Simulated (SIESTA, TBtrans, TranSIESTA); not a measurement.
# Green-function transport: Pd(111) with the stacking steps - - -, part 2 of 2

A study of how the conductance of Pd(111) with the stacking steps - - - changes with the level of theory. The current runs along the third cell vector; the first and last atoms are layers of the leads.

SIESTA 5.4.2, TranSIESTA 5.4.2 and TBtrans 5.4.2; PBE, numerical atomic orbitals (DZP), PseudoDojo norm-conserving files converted to PSML; other levels are named step by step (the session's first sound run).

So far, transmission at the Fermi level: step 4 (T(E) at 0 V, case PBE, DZP) 0.862; step 6 (transmission at zero bias, case basis DZ) 0.838; step 8 (transmission at zero bias, case basis TZP, energy shift 0.002 Ry) 0.860. Also open channels of the lead: step 4 1.39; step 8 1.39.

In doubt: a PseudoDojo file used here is known to give poor structures and forces (steps 10, 11, 12), which bears on pressures, cells, forces and phonons.

## (10) Transmission at zero bias, case two zetas on s and p semicore shells

This step: PBE, numerical atomic orbitals (DZP), PseudoDojo norm-conserving files converted to PSML; open system by non-equilibrium Green functions (TBtrans 5.4.2).

Contents of TBT.fdf:

```
TS.Voltage 0 eV
%block TBT.k
  18 0 0 0.0
  0 18 0 0.0
  0 0 1 0.0
%endblock TBT.k
%block TBT.Contour.line
  from -1.02 eV to 1.02 eV
  delta 0.04 eV
  method mid-rule
%endblock TBT.Contour.line
TBT.T.Bulk true
TBT.DOS.Gf true
TBT.T.Eig 0
TBT.Elecs.Eta 0.0001 eV
%include DEV.fdf
```

Command:

```bash
$ OMP_NUM_THREADS=1 mpirun -n 8 tbtrans TBT.fdf > semicore.tbt0.out
```

Elapsed: 90 s, on 8 MPI ranks of Arm Neoverse N1, shared host; peak memory 0.35 GiB.

One spin. The transmission by energy, zero at the Fermi level:

energy (eV), transmission and a bar from the least value:
```
   -1.000       1.31 #######################
   -0.920       1.33 ########################
   -0.880       1.35 ########################
   -0.800       1.44 ##########################
   -0.720       1.55 ##############################
   -0.680       1.57 ##############################
   -0.640       1.45 ###########################
   -0.600       1.53 #############################
   -0.520       1.47 ###########################
   -0.440       1.50 ############################
   -0.360       1.51 ############################
   -0.320       1.49 ############################
   -0.280       1.55 #############################
   -0.240       1.51 ############################
   -0.160       1.43 ##########################
   -0.120       1.27 ######################
   -0.040       1.04 ################
    0.000       0.89 ############
    0.040       0.68 ######
    0.120       0.57 ###
    0.160       0.50 #
    0.240       0.45 
    0.320       0.46 
    0.360       0.46 
    0.440       0.47 
    0.520       0.48 #
    0.600       0.50 #
    0.640       0.50 #
    0.720       0.50 #
    0.800       0.51 ##
    0.880       0.52 ##
    0.920       0.53 ##
    1.000       0.54 ###
```

The conductance is 0.880 G0, 1.8 % over that of the case PBE, DZP. By hand: Mott's formula S = −(π²k²T/3e) d ln T/dE has the factor 7.33 µV/K × eV at 300 K; T(−0.05 eV) = 1.091 and T(+0.05 eV) = 0.6644 give a slope of -4.96 per eV and S ≈ 36.4 µV/K, against 31.0 from the full integral. Per area that is a resistance of 9.9e-4 Ω µm², or 0.373 fΩ m² once the contact resistance of the lead's 1.416 channels (thermal mean) is taken off.

## (11) The junction at zero bias, case basis SZP

This step: PBE, numerical atomic orbitals (SZP), PseudoDojo norm-conserving files converted to PSML; open system by non-equilibrium Green functions (TranSIESTA 5.4.2).

Changed here: basis SZP. A smaller basis is cheaper as a rule and a larger one more complete; the conductance shows what that is worth. The electrode was run again at this level first.

Contents of DEV.fdf:

```
SystemLabel DEV
NumberOfAtoms 15
NumberOfSpecies 1
%block ChemicalSpeciesLabel
  1 46 Pd
%endblock ChemicalSpeciesLabel
LatticeConstant 1.0 Ang
%block LatticeVectors
  2.786001 0.000000 0.000000
  1.393000 2.412747 0.000000
  0.000000 0.000000 34.121401
%endblock LatticeVectors
AtomicCoordinatesFormat Ang
%block AtomicCoordinatesAndAtomicSpecies
  0.000000 0.000000 1.137380 1
  1.393000 0.804249 3.412140 1
  2.786001 1.608498 5.686900 1
  0.000000 0.000000 7.961660 1
  1.393000 0.804249 10.236420 1
  2.786001 1.608498 12.511180 1
  1.393000 0.804249 14.785940 1
  0.000000 0.000000 17.060700 1
  2.786001 1.608498 19.335461 1
  0.000000 0.000000 21.610221 1
  1.393000 0.804249 23.884981 1
  2.786001 1.608498 26.159741 1
  0.000000 0.000000 28.434501 1
  1.393000 0.804249 30.709261 1
  2.786001 1.608498 32.984021 1
%endblock AtomicCoordinatesAndAtomicSpecies
XC.Functional GGA
XC.Authors PBE
PAO.BasisSize SZP
PAO.EnergyShift 0.01 Ry
PAO.SplitNorm 0.15
Mesh.Cutoff 300 Ry
ElectronicTemperature 300 K
Spin non-polarized
MaxSCFIterations 200
SCF.MustConverge true
SCF.DM.Tolerance 0.002
SCF.H.Tolerance 0.03 eV
TS.SCF.DM.Tolerance 0.0001
TS.SCF.H.Tolerance 2.205e-04 Ry
SCF.Mixer.Method Pulay
SCF.Mixer.Weight 0.05
SCF.Mixer.History 10
WriteMullikenPop 1
%block kgrid.MonkhorstPack
  10 0 0 0.0
  0 10 0 0.0
  0 0 2 0.0
%endblock kgrid.MonkhorstPack
%block TS.Elecs
  Left
  Right
%endblock TS.Elecs
%block TS.Elec.Left
  HS ELEC.TSHS
  DM-init bulk
  chemical-potential Left
  semi-inf-direction -A3
  electrode-position 1
  bulk true
  Eta 0.0001 eV
  Out-of-core true
  tbt.Out-of-core false
%endblock TS.Elec.Left
%block TS.Elec.Right
  HS ELEC.TSHS
  DM-init bulk
  chemical-potential Right
  semi-inf-direction +A3
  electrode-position end -1
  bulk true
  Eta 0.0001 eV
  Out-of-core true
  tbt.Out-of-core false
%endblock TS.Elec.Right
%block TS.ChemPots
  Left
  Right
%endblock TS.ChemPots
%block TS.ChemPot.Left
  mu V/2
  contour.eq
    begin
      C-Left
      T-Left
    end
%endblock TS.ChemPot.Left
%block TS.Contour.C-Left
  part circle
  from -110.0 eV + V/2 to -10 kT + V/2
  points 40
  method g-legendre
%endblock TS.Contour.C-Left
%block TS.Contour.T-Left
  part tail
  from prev to inf
  points 10
  method g-fermi
%endblock TS.Contour.T-Left
%block TS.ChemPot.Right
  mu -V/2
  contour.eq
    begin
      C-Right
      T-Right
    end
%endblock TS.ChemPot.Right
%block TS.Contour.C-Right
  part circle
  from -110.0 eV - V/2 to -10 kT - V/2
  points 40
  method g-legendre
%endblock TS.Contour.C-Right
%block TS.Contour.T-Right
  part tail
  from prev to inf
  points 10
  method g-fermi
%endblock TS.Contour.T-Right
TS.Elecs.Neglect.Principal true
TS.Contours.Eq.Pole 2.5 eV
%block TS.Contours.nEq
  neq
%endblock TS.Contours.nEq
%block TS.Contour.nEq.neq
  part line
  from -|V|/2 - 5 kT to |V|/2 + 5 kT
  delta 0.02 eV
  method mid-rule
%endblock TS.Contour.nEq.neq
Diag.ParallelOverK true
SaveElectrostaticPotential true
DM.UseSaveDM true
SolutionMethod transiesta
TS.Voltage 0 eV
TS.SCF.dQ.Converge false
TS.Contours.nEq.Eta 0.005 eV
```

Command:

```bash
$ OMP_NUM_THREADS=1 mpirun -n 8 siesta DEV.fdf > szp.scf0.out
```

The job ended after 1.7 min (8 MPI ranks; peak memory 1.5 GiB).

The open region is not held to a fixed charge; it ends 1.9e-4 electron over neutrality, which is small.

## (12) T(E) at 0 V, case basis SZP

This step: PBE, numerical atomic orbitals (SZP), PseudoDojo norm-conserving files converted to PSML; open system by non-equilibrium Green functions (TBtrans 5.4.2).

TBT.fdf is that of step 10.

Command:

```bash
$ OMP_NUM_THREADS=1 mpirun -n 8 tbtrans TBT.fdf > szp.tbt0.out
```

Run time: 23 s. Hardware: 8 MPI ranks; peak memory 0.31 GiB.

One spin. The transmission by energy, zero at the Fermi level:

```csv
energy (eV),transmission
-1.000,1.39
-0.920,1.36
-0.880,1.39
-0.800,1.39
-0.720,1.53
-0.680,1.64
-0.640,1.59
-0.600,1.52
-0.520,1.51
-0.440,1.53
-0.360,1.55
-0.320,1.46
-0.240,1.46
-0.160,1.41
-0.120,1.24
-0.040,1.02
0.000,0.833
0.040,0.622
0.120,0.510
0.160,0.443
0.240,0.407
0.320,0.421
0.360,0.429
0.440,0.455
0.520,0.472
0.600,0.497
0.640,0.499
0.720,0.501
0.800,0.504
0.880,0.505
0.920,0.506
1.000,0.507
```

The conductance is 0.838 G0, 3.0 % under that of the case PBE, DZP. Per area that is a resistance of 0.00103 Ω µm², or 0.394 fΩ m² once the contact resistance of the lead's 1.354 channels (thermal mean) is taken off.

## (13) The ladder of levels

This step: transmission of one junction over levels of basis, functional and code, with cost (SIESTA post-processed).

The levels are set side by side. They share one geometry, unless a row names other leads, so they differ by the settings that each row names.

Times from shared hosts. All levels:

```csv
level,program,"T at E_F, sum over listed spins",conductance (G0),r.m.s. of T(E) from the first row,"core-minutes, all zero-bias steps"
"PBE, DZP",TBtrans,0.8623,0.8649,0,40.51
basis DZ,TBtrans,0.8383,0.8486,0.07476,19.78
"basis TZP, energy shift 0.002 Ry",TBtrans,0.8599,0.863,0.01631,276.4
two zetas on s and p semicore shells,TBtrans,0.8869,0.8804,0.01365,57.35
basis SZP,TBtrans,0.8333,0.8385,0.03021,17.96
```

1e-10 stands for smaller values and for energies where a level's lead has no channel. Table of transmission by energy, zero at the Fermi level:

```csv
energy (eV),"PBE, DZP",basis DZ,"basis TZP, energy shift 0.002 Ry",two zetas on s and p semicore shells,basis SZP
-1.000,1.33,1.47,1.33,1.31,1.39
-0.920,1.36,1.51,1.34,1.33,1.36
-0.800,1.44,1.56,1.39,1.44,1.39
-0.720,1.57,1.70,1.55,1.55,1.53
-0.680,1.58,1.69,1.60,1.57,1.64
-0.600,1.54,1.68,1.55,1.53,1.52
-0.520,1.48,1.58,1.48,1.47,1.51
-0.400,1.54,1.62,1.52,1.55,1.53
-0.320,1.45,1.57,1.44,1.49,1.46
-0.200,1.46,1.55,1.45,1.47,1.43
-0.120,1.25,1.22,1.20,1.27,1.24
0.000,0.862,0.838,0.860,0.887,0.833
0.120,0.556,0.544,0.549,0.567,0.510
0.200,0.445,0.431,0.442,0.454,0.411
0.320,0.458,0.455,0.457,0.458,0.421
0.400,0.463,0.471,0.463,0.467,0.444
0.480,0.485,0.494,0.481,0.474,0.465
0.600,0.492,0.502,0.493,0.495,0.497
0.720,0.501,0.504,0.501,0.502,0.501
0.800,0.505,0.505,0.505,0.509,0.504
0.880,0.513,0.508,0.512,0.519,0.505
1.000,0.534,0.518,0.534,0.544,0.507
```

## (14) Summary of results

* conductance, PBE, DZP: 0.865 G₀
* conductance, basis DZ: 0.849 G₀
* conductance, basis TZP, energy shift 0.002 Ry: 0.863 G₀
* conductance, two zetas on s and p semicore shells: 0.880 G₀
* conductance, basis SZP: 0.838 G₀

**Reading.** The conductance is 0.865 G0 by PBE, DZP and spans 0.838 (basis SZP) to 0.880 G0 (two zetas on s and p semicore shells) over the 5 levels of the ladder counted here; side tests aren't counted. So the choice hardly matters here. In the case PBE, DZP the junction passes 63 % of what the lead's channels allow. Among rungs that give a conductance the cost spans 18 to 276 core-minutes on shared hosts, where costs within about 30 % count as alike and the number of cycles enters too; among the ladder's rungs the cheapest within 10 % of the conductance by PBE, DZP is basis SZP or basis DZ, a match at the Fermi level that need not hold over the whole curve. The geometry stands as built, unrelaxed. In the case basis SZP T(E) doesn't run one way near the Fermi level; it lies from 0.62 to 1.2 within 0.08 eV. The transverse mesh and the energy step were not refined, so the conductance is not shown to be converged. TranSIESTA warns that the electrodes have fewer than the 20 k-points along the current that it recommends. Of the session's 19 records, 7 are not shown: repeated electrode runs and relaxations, cycles of the same form as earlier ones, some side tests of settings, or summaries that rest on unsound runs.

[Logs are printed without paths, hosts, clocks, repeated set-up lines and the standing remarks that a program may print on its own settings, such as how far it seeks lower states.]

[Hosts, paths, dates, database ids (printed as entryN), source tags and the programs' standing remarks are cut or masked in the printed files.]
